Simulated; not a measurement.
# Calculated records

## Tc of TiZnAu in the AlB2 type from its phonons

It takes space group P-6m2 (No. 187, hexagonal). Conventional cell: a = 4.405 Å, b = 4.405 Å, c = 2.761 Å, α = 90.00°, β = 90.00°, γ = 120.00°. Nearest to Ti lie 2 Ti at 2.76 Å and 6 Zn at 2.89 Å and 6 Au at 2.89 Å. Nearest to Zn lie 3 Au at 2.54 Å and 2 Zn at 2.76 Å and 6 Ti at 2.89 Å. Au has 3 Zn at 2.54 Å and 2 Au at 2.76 Å and 6 Ti at 2.89 Å nearest. Farther neighbours are not listed.

```xyz
3
Lattice="4.4051 0.0000 0.0000 -2.2025 3.8149 0.0000 0.0000 0.0000 2.7609" Properties=species:S:1:pos:R:3 pbc="T T T"
Ti    0.0000    0.0000    0.0000
Zn    0.0000    2.5433    1.3805
Au    2.2025    1.2716    1.3805
```

```
method                                 : DFT PBEsol, scalar-relativistic, plane waves, PAW; PAW set soft_1
program                                : unnamed code
settings of one run                    : cutoff 420 eV, 6×6×9 k-mesh, Methfessel-Paxton occupations, smearing width 0.2 eV, 8×8×12 scattering mesh, 3×3×3 q-mesh, PAW set soft 1
cost                                   : 7 runs, 16 min in all on 4 threads of Arm Neoverse V2, shared host (the runs of this entry)
notes                                  : The structure was built from a prototype and need not be the compound’s stable phase. The resistivity is not converged: the component that moves most changes by 11 % between the two finest meshes at 300 K. No spin–orbit coupling, which matters for Au. The structure is a hand-built model. By the run’s own test λ is not converged in the fine mesh: it moves by 3 % between the two finest. The run’s transport test calls it not converged in the mesh; ρ(300 K) moves by 11 % in the component that moves most. These meshes are coarse. The compound is a prototype filled by a generator; whether it can be made, and whether it orders so, was not tested. μ* is a typed number, phonons are harmonic, and spin fluctuations are left out; at μ* = 0.13 McMillan’s formula turns 1 % in λ into about 3.8 % in Tc.
meshes                                 : q 3×3×3, k 6×6×9, scattering 8×8×12
coupling constant λ                    : 0.592
log mean phonon energy ħω_log          : 13.7 meV
Allen–Dynes Tc at μ* = 0.1             : 3.59 K
Allen–Dynes Tc at μ* = 0.13            : 2.5 K
anisotropic Eliashberg Tc at μ* = 0.1  : 3.46 K
anisotropic Eliashberg Tc at μ* = 0.13 : 2.37 K
```

In the last run (PBEsol, q 3×3×3, k 6×6×9, scattering 8×8×12), with λ = 0.59 and ħω_log = 13.7 meV, Tc at μ* = 0.13 is 2.4 K by McMillan's formula, 2.5 K by Allen and Dynes's and 2.4 K by the anisotropic Eliashberg equations. Raising μ* from 0.10 to 0.16 lowers the Allen–Dynes value from 3.6 to 1.6 K.

[Logs are printed without paths, hosts, clocks, repeated set-up lines and the standing remarks that a program may print on its own settings, such as how far it seeks lower states.]

[Hosts, paths, dates, database ids (printed as entryN), source tags and the programs' standing remarks are cut or masked in the printed files.]
